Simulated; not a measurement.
# PtSe2 monolayer (1T): vibrational entropy S against temperature, fitted and tested on a withheld row

System: PtSe2 monolayer (1T), 1 Pt and 2 Se in the cell. Cell as run: a = 3.700, b = 3.700, c = 29.927 Å, angles 90.0, 90.0, 120.0°, 3 atoms. From the study “PtSe2 monolayer (1T): phonons and vibrational spectra”.

Method: DFT PBEsol, scalar-relativistic, plane waves, PAW; PAW set soft_1. Settings shared by all rows: cutoff 420 eV, 12×12×1 k-mesh, 6×6×1 q-mesh, fixed occupations, PAW set soft 1. Values taken over the cell's volume include its vacuum. The program's warnings: phonon interpolation lacks quadrupole term, symmetry narrowed by fft grid and vibrations at or below zero. Without the field, the optical modes at Γ span 178 to 230 cm⁻¹. In a sheet or slab the interpolated bending branch near Γ is rough, since the rotational sum rule isn't imposed. Spin-orbit coupling is left out, which can matter for the heavy elements here. The starting cell was built on a prototype and not taken from a measurement. These are harmonic frequencies at zero temperature: anharmonic shifts, linewidths and thermal expansion are left out.

Harmonic thermodynamic functions per atom, from the density of states. Interpolated from a 6×6×1 q mesh.

Computed values, one withheld:

```csv
temperature (K),vibrational entropy S (J/mol-atom/K)
0,0.00
100,11.98
200,25.28
300,34.51
400,41.36
500,46.77
600,51.23
700,?
800,58.31
900,61.22
1000,63.83
```

Choose a law, fit it, and give the withheld vibrational entropy S (temperature = 700 K).

**Law.** At high temperature the harmonic entropy is S = 3R [ln(T/θ₀) + 1] + b/T², with kθ₀ the geometric mean of ħω, so S − 3R ln T is a straight line in 1/T² (3R = 24.943 J/(mol K), T in K). Only rows from 300 K up are used. In symbols, S − 3R ln T = c0 + c1 (10⁴/T²), with vibrational entropy S in J/mol-atom/K.

**Fit.** Least squares on 7 rows: the means are 0.0399084 for 10⁴/T² and -108.254 for S − 3R ln T; the sums about the means are Sxx = 0.00797109 and Sxy = 0.0560343. So c1 = Sxy/Sxx = 7.0297 and c0 = -108.254 − c1 × 0.0399084 = -108.535.

```csv
temperature (K),10⁴/T²,S − 3R ln T,computed,fit,computed − fit
300,0.11111,-107.7617,34.51,34.518,-0.008
400,0.0625,-108.0875,41.36,41.352,0.008
500,0.04,-108.2435,46.77,46.760,0.010
600,0.027778,-108.3312,51.23,51.221,0.009
800,0.015625,-108.4269,58.31,58.312,-0.002
900,0.012346,-108.4549,61.22,61.227,-0.007
1000,0.01,-108.4729,63.83,63.838,-0.008
```

The intercept is 3R (1 − ln θ₀), so θ₀ = exp(1 − c0/3R) = 211 K, or 147 cm⁻¹.

**Prediction.** At temperature = 700 K, 10⁴/T² = 0.020408, the fit gives S − 3R ln T = -108.3915, so the law predicts 55.015 J/mol-atom/K. The computed value is 55.02 J/mol-atom/K, within one unit of its last digit of the prediction. The row lies between fitted rows, so this is an interpolation.

Run time: 25 min on 4 threads of Arm Neoverse V1, shared host (DFPT phonons, PBEsol, PtSe2, 3 atoms, k-mesh 12×12×1, cutoff 420 eV, q-mesh 6×6×1).

[Logs are printed without paths, hosts, clocks, repeated set-up lines and the standing remarks that a program may print on its own settings, such as how far it seeks lower states.]

[Hosts, paths, dates, database ids (printed as entryN), source tags and the programs' standing remarks are cut or masked in the printed files.]
